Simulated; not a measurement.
# Simulated STM of Mo(100)-p(2x2)-Pb, hollow site, part 4 of 4

Aim: Tersoff-Hamann images and vacuum spectra of Mo(100)-p(2x2)-Pb, hollow site.

Plane-wave DFT, PBE, built-in PAW (the session's first sound run).

So far, work function, upper face (eV): step 2 (relaxing the slab, PBE) 4.31; step 3 (images and spectra, PBE) 4.31; step 4 (another functional: hamiltonian.xc = "r2scan") 4.41; step 5 (another functional: hamiltonian.xc = "rpbe") 4.18.

### 7. Varying the input

This step: plane-wave DFT, PBE, built-in PAW; Tersoff-Hamann images, but for the change named below.

Another changed input: it repeats the earlier run that gave the images with magnetization to spin_polarized: true and hamiltonian.xc from pbe to r2scan; its output block differs too.

Contents of input.yaml:

```yaml
crystal:
  lattice:
    - [6.3, 0.0, 0.0]
    - [0.0, 6.3, 0.0]
    - [0.0, 0.0, 25.3973197181]
  atoms:
    - { symbol: Mo, position: [0.0, 0.0, 0.3346809858] }
    - { symbol: Mo, position: [0.0, 0.5, 0.3346809858] }
    - { symbol: Mo, position: [0.5, 0.0, 0.3346809858] }
    - { symbol: Mo, position: [0.5, 0.5, 0.3346809858] }
    - { symbol: Mo, position: [0.25, 0.25, 0.3966954038] }
    - { symbol: Mo, position: [0.25, 0.75, 0.3966954038] }
    - { symbol: Mo, position: [0.75, 0.25, 0.3966954038] }
    - { symbol: Mo, position: [0.75, 0.75, 0.3966954038] }
    - { symbol: Mo, position: [0.001238068, 0.001238068, 0.4585310622] }
    - { symbol: Mo, position: [0.001238068, 0.498761932, 0.4585310622] }
    - { symbol: Mo, position: [0.498761932, 0.001238068, 0.4585310622] }
    - { symbol: Mo, position: [0.498761932, 0.498761932, 0.4585310622] }
    - { symbol: Mo, position: [0.25, 0.25, 0.5234056433] }
    - { symbol: Mo, position: [0.25, 0.75, 0.5216632882] }
    - { symbol: Mo, position: [0.75, 0.25, 0.5216632882] }
    - { symbol: Mo, position: [0.75, 0.75, 0.5174409813] }
    - { symbol: Mo, position: [-0.0216509881, -0.0216509881, 0.58000169] }
    - { symbol: Mo, position: [-0.0216509881, 0.5216509881, 0.58000169] }
    - { symbol: Mo, position: [0.5216509881, -0.0216509881, 0.58000169] }
    - { symbol: Mo, position: [0.5216509881, 0.5216509881, 0.58000169] }
    - { symbol: Pb, position: [0.25, 0.25, 0.6459223138] }
kpoints:
  mp_grid: { grid: [10, 10, 1] }
hamiltonian:
  xc: r2scan
scf:
  occupations: { method: fermi_dirac, width: 0.05 }
  convergence: { dr2_threshold: 1.0e-09 }
  n_extra_bands: 39
efield:
  axis: 3
  dipole_correction: true
  ramp_position: 0.97
  ramp_width: 0.06
output:
  band_densities: [{ e_range: [-0.7, 0] }, { e_range: [0, 0.7] }]
  write_potential: true
  write_density: true
  volumetric_format: npy
magnetization:
  spin_polarized: true
```

Launch:

```
dft run input.yaml --threads 4 --pin off --max-ram 12288MiB --backend cpu --events-out ev --progress --plain --runs-dir out
```

Numbers of over 12 decimals in the logs are rounded to 6 here.

The log of the run:

```text
[...]
Crystal: 21 atoms, lattice volume = 1008.020 Å³
Basis set: ecut = 500 eV, 25625 PW (Γ), exchange–correlation on 192×192×768 points (64 copies of the dense FFT grid, shifted against one another)
Bands: 186, of which v1, the nominal top of the filled ones, is band 147 counted from 1 (146 counted from 0)
Symmetry: 8 space group operations
[...]
k-points: 21 of 100
[...]
SCF iter   1: F=—  HF=-111270.855323 eV  |F-HF|=—  |Δ(HF+E_count)|=         —  Δρ=3.02e-2 (↑3.02e-2 ↓3.02e-2)  dr2=1.47e2  dr2_τ=4.78e-1  dr2_m=0.00e0  M=0.000 μB ∫|m|=0.000 μB  β_m=0.30  ethr=3.10e-3  p=0.000 e·Å  D=3.35e-7 V/Å  ΔV_dip=-0.00 eV  dr2_dipole=9.52e0  V_vac-E_F(+/−)=5.95/5.95 eV  ⟨swp⟩=8.8  Hψ=20395  notcnv=0  defer=22
[...]
spin=Collinear: LDOS preconditioning applied to the charge; magnetization (m = ρ↑ − ρ↓) channel mixes plain (no charge-response kernel on spin).
SCF iter   2: F=—  HF=-111257.181518 eV  |F-HF|=—  |Δ(HF+E_count)|=    1.37e1  Δρ=1.88e-2 (↑1.88e-2 ↓1.88e-2)  dr2=5.20e1  dr2_τ=1.60e-1  dr2_m=0.00e0  M=0.000 μB ∫|m|=0.000 μB  β_m=0.49  ethr=3.10e-3  p=-0.047 e·Å  D=-8.51e-3 V/Å  ΔV_dip=0.22 eV  dr2_dipole=4.52e0  V_vac-E_F(+/−)=5.38/5.17 eV  ⟨swp⟩=3.0  Hψ=7716  notcnv=0  defer=297
density mixer auto → msr1: a metal under ldos (density of states about μ 1.75 of a free-electron gas's, 164 screened modes)
SCF iter   3: F=—  HF=-111255.720384 eV  |F-HF|=—  |Δ(HF+E_count)|=    1.46e0  Δρ=5.65e-3 (↑5.65e-3 ↓5.65e-3)  dr2=2.02e0  dr2_τ=1.72e-2  dr2_m=0.00e0  M=0.000 μB ∫|m|=0.000 μB  β_m=0.56  ethr=3.10e-3  p=-0.159 e·Å  D=-2.85e-2 V/Å  ΔV_dip=0.72 eV  dr2_dipole=9.50e-3  V_vac-E_F(+/−)=4.78/4.05 eV  ⟨swp⟩=4.2  Hψ=10596  notcnv=0  defer=286
[...]
SCF iter  27: F=-111256.459616 eV  HF=-111256.459616 eV  |F-HF|=6.98e-10  |Δ(HF+E_count)|=   2.31e-9  Δρ=1.42e-7 (↑1.42e-7 ↓1.40e-7)  dr2=4.11e-10  dr2_τ=1.74e-11  dr2_m=1.47e-10  M=4.165 μB ∫|m|=7.062 μB  ethr=1.00e-12  p=-0.128 e·Å  D=-2.31e-2 V/Å  ΔV_dip=0.59 eV  dr2_dipole=4.86e-12  V_vac-E_F(+/−)=4.40/3.81 eV  ⟨swp⟩=13.6  Hψ=40511  notcnv=0
SCF 1 converged in 27 iterations: F = -111256.459616 eV  dr2 = 4.11e-10
[...]
WARN: The input density's exchange-correlation potential varies sharply where the density is thin. Do not read a vacuum level from v_tot or v_xc, or from such a field of the output density. On a cell that repeats whose density bears no net charge and no dipole along the vacuum's axis use v_es (v_loc + v_h of the components); under efield.dipole_correction with no amplitude use v_es + v_field, which holds any external [...]
SCF converged after 27 iterations
Magnetization: 4.1651 μB (149.0826 up, 144.9174 down)
Absolute magnetization: 7.0664 μB (∫|ρ↑−ρ↓|, with the PAW one-centre terms)
[...]
Per-site moments (μB) at R_I (Å): [(0.865469, 1.125292), (0.865469, 1.125292), (0.865469, 1.125292), (0.865469, 1.125292), (-0.213979, 1.120496), (-0.216485, 1.124221), (-0.216485, 1.124221), (-0.239427, 1.125292), (0.103701, 1.110613), (0.103701, 1.110613), (0.103701, 1.110613), (0.103701, 1.110613), (-0.061687, 1.139199), (-0.054728, 1.106370), (-0.054728, 1.106370), (-0.052404, 1.064830), (0.055153, 1.064830), (0.055153, 1.064830), (0.055153, 1.064830), (0.055153, 1.064830), (-0.017877, 1.213953)]
Free energy (F): -111256.459616 eV
[...]
Internal energy: -111256.322050 eV  (E = F + TS)
E sigma→0 (E₀):  -111256.390833 eV
Entropy (-TS):   -0.137565 eV (-6.551 meV/atom)
Fermi energy:    4.169443 eV
Dipole field:    D = -0.023063 V/Å  (p = -0.128479 e·Å, saw-weighted, corrected)
Work function:   Φ+ = 4.3989 eV   Φ− = 3.8131 eV
[...]
--- Band table (eV; the first three rows and the last of 42) ---
  k-point 0 ↑: bands = [... 143 lower, 3.8914, 3.9048, 3.9048, 3.9698, 3.9894, 4.2976, 4.4814, 4.4814, ... 35 higher]
  k-point 1 ↑: bands = [... 143 lower, 3.7784, 3.8858, 3.9450, 4.0985, 4.2099, 4.2253, 4.3007, 4.4684, ... 35 higher]
  k-point 2 ↑: bands = [... 143 lower, 3.8229, 3.8716, 3.9740, 3.9887, 4.1117, 4.2249, 4.4064, 4.4816, ... 35 higher]
  k-point 20 ↓: bands = [... 143 lower, 3.8933, 4.3216, 4.3363, 4.3665, 4.3665, 4.3980, 4.3980, 4.4030, ... 35 higher]
--- Band densities, each state counted as filled ---
  window                                       electrons  max residual (eV)  cut levels
  e_range: [-0.7, 0]                 6.720000 + 5.810000             2.3e-6           0
  e_range: [0, 0.7]                  6.540000 + 7.840000             3.6e-4           0
```

Run time: 22 min. Hardware: 4 threads of Arm Neoverse V1, shared host; peak memory 9.7 GiB; 86 min of CPU time.

This step gave:

```
energy at zero smearing                                 : -111256.3908 eV
total moment                                            : 4.165 μB
work function, upper face                               : 4.399 eV
work function, lower face                               : 3.813 eV
dipole along the normal                                 : -0.1285 e·Å
decay constant at -0.7 V                                : 1.205 Å⁻¹
corrugation at -0.7 V, setpoint from 3 Å, polarised tip : 0.9638 Å
decay constant at +0.7 V                                : 1.143 Å⁻¹
corrugation at +0.7 V, setpoint from 3 Å, polarised tip : 0.9830 Å
step between the vacuum levels                          : 0.5858 eV
```

Tip height over the top atom over a1 and a2. Constant current at the density 5.479e-05 e/Å^3, sample bias -0.7 V.

Ten even steps from '_' (2.54 Å) to '@' (3.50 Å):
```
::--====++++++++++====--::::....__________....::
..::::--------------::::......______________....
......::::::::::::::........__________________..
______..............____________________________
________________________________________________
________________________________________________
________________________________________________
______..............____________________________
......::::::::::::::........__________________..
..::::--------------::::......______________....
::--====++++++++++====--::::....__________....::
--==++++**********++++==--::....__________....::
==++****##########****++==--::..__________..::--
++**####%%%%%%%%%%####**++==::..__________..::==
++**##%%%%@@@@@@%%%%##**++==--::..______..::--==
**##%%%%@@@@@@@@@@%%%%##**++--::..______..::--++
**##%%@@@@@@@@@@@@@@%%##**++--::..______..::--++
**##%%@@@@@@@@@@@@@@%%##**++--::..______..::--++
**##%%@@@@@@@@@@@@@@%%##**++--::..______..::--++
**##%%%%@@@@@@@@@@%%%%##**++--::..______..::--++
++**##%%%%@@@@@@%%%%##**++==--::..______..::--==
++**####%%%%%%%%%%####**++==::..__________..::==
==++****##########****++==--::..__________..::--
--==++++**********++++==--::....__________....::
```
Columns: a1 from 0 to 0.958; rows upwards: a2 from 0 to 0.958.

Tip height over the top atom over a1 and a2. Constant current at the density 6.563e-05 e/Å^3, sample bias +0.7 V.

Ten even steps from '0' (2.47 Å) to '9' (3.48 Å):
```
344455555444333322222333
333334443333333332223333
322222222222333333333333
222111111122223333333332
221100000112222333333322
221100000112222333333322
221100000112222333333322
222111111122223333333332
322222222222333333333333
333334443333333332223333
344455555444333322222333
455666666655433322222333
556677777665543222222234
567788888776543221112234
667889998876643211111234
678899999887653210001235
678999999987654210001245
678999999987654210001245
678999999987654210001245
678899999887653210001235
667889998876643211111234
567788888776543221112234
556677777665543222222234
455666666655433322222333
```
Columns: a1 from 0 to 0.958; rows upwards: a2 from 0 to 0.958.

Site moment by atom:

| atom | site moment (μB) |
| --- | --- |
| Mo1 | 0.865 |
| Mo2 | 0.865 |
| Mo3 | 0.865 |
| Mo4 | 0.865 |
| Mo5 | -0.214 |
| Mo6 | -0.216 |
| Mo7 | -0.216 |
| Mo8 | -0.239 |
| Mo9 | 0.104 |
| Mo10 | 0.104 |
| Mo11 | 0.104 |
| Mo12 | 0.104 |
| Mo13 | -0.062 |
| Mo14 | -0.055 |
| Mo15 | -0.055 |
| Mo16 | -0.052 |
| Mo17 | 0.055 |
| Mo18 | 0.055 |
| Mo19 | 0.055 |
| Mo20 | 0.055 |
| Pb21 | -0.018 |

| quantity | this run | earlier run | difference |
| --- | --- | --- | --- |
| work function, upper face (eV) | 4.399 | 4.314 | 0.085 |
| work function, lower face (eV) | 3.813 | 3.963 | -0.15 |
| dipole along the normal (e·Å) | -0.1285 | -0.07697 | -0.052 |
| total moment (μB) | 4.165 | 0 | 4.2 |
| decay constant at -0.7 V (Å⁻¹) | 1.205 | 1.175 | 0.031 |
| corrugation at -0.7 V, setpoint from 3 Å (Å) | 0.9602 | 1.008 | -0.048 |
| decay constant at +0.7 V (Å⁻¹) | 1.143 | 1.096 | 0.047 |
| corrugation at +0.7 V, setpoint from 3 Å (Å) | 1.006 | 1.130 | -0.12 |

What moves beyond 0.01 in its unit (for the dipole 0.5 % and 5e-5 e·Å, for corrugations under 0.1 Å a tenth of their size): total moment (+4.17 μB), dipole along the normal (-0.0515 e·Å), work function, lower face (-0.15 eV), corrugation at +0.7 V, setpoint from 3 Å (-0.123 Å) and work function, upper face (+0.0846 eV), among others.

### 8. Outcome

```yaml
work_function: 4.31 eV
filled_states_sample_bias_minus_0p2_v_setpoint_the_mean_density_at_3_a: corrugation 1.1 Å, highest over Pb
filled_states_sample_bias_minus_0p2_v_setpoint_the_mean_density_at_4p5_a: corrugation 0.72 Å, highest over Pb
filled_states_sample_bias_minus_0p7_v_setpoint_the_mean_density_at_3_a: corrugation 1.0 Å, highest over Pb
filled_states_sample_bias_minus_0p7_v_setpoint_the_mean_density_at_4p5_a: corrugation 0.73 Å, highest over Pb
filled_states_sample_bias_minus_1p5_v_setpoint_the_mean_density_at_3_a: corrugation 1.1 Å, highest over Pb
filled_states_sample_bias_minus_1p5_v_setpoint_the_mean_density_at_4p5_a: corrugation 0.80 Å, highest over Pb
empty_states_sample_bias_plus_0p2_v_setpoint_the_mean_density_at_3_a: corrugation 0.79 Å, highest over Pb
empty_states_sample_bias_plus_0p2_v_setpoint_the_mean_density_at_4p5_a: corrugation 0.45 Å, highest over Pb
empty_states_sample_bias_plus_0p7_v_setpoint_the_mean_density_at_3_a: corrugation 1.1 Å, highest over Pb
empty_states_sample_bias_plus_0p7_v_setpoint_the_mean_density_at_4p5_a: corrugation 0.64 Å, highest over Pb
empty_states_sample_bias_plus_1p5_v_setpoint_the_mean_density_at_3_a: corrugation 1.2 Å, highest over Pb
empty_states_sample_bias_plus_1p5_v_setpoint_the_mean_density_at_4p5_a: corrugation 1.00 Å, highest over Pb
```

In words: The bright spots lie over Pb in the filled states and over Pb in the empty states, with corrugations from 0.45 to 1.2 Å. Between 3 and 5 Å the density falls as exp(−2κz) with κ from 1.03 to 1.22 Å⁻¹, so the current drops by a factor of 7.9 to 11 per ångström. The Tersoff-Hamann model takes an s-wave tip and leaves out forces between tip and sample. The in-plane cell was held at the value typed in, not relaxed. Spin-orbit coupling is left out, which matters for the bands of elements this heavy.

[Logs are printed without paths, hosts, clocks, repeated set-up lines and the standing remarks that a program may print on its own settings, such as how far it seeks lower states.]

[Hosts, paths, dates, database ids (printed as entryN), source tags and the programs' standing remarks are cut or masked in the printed files.]
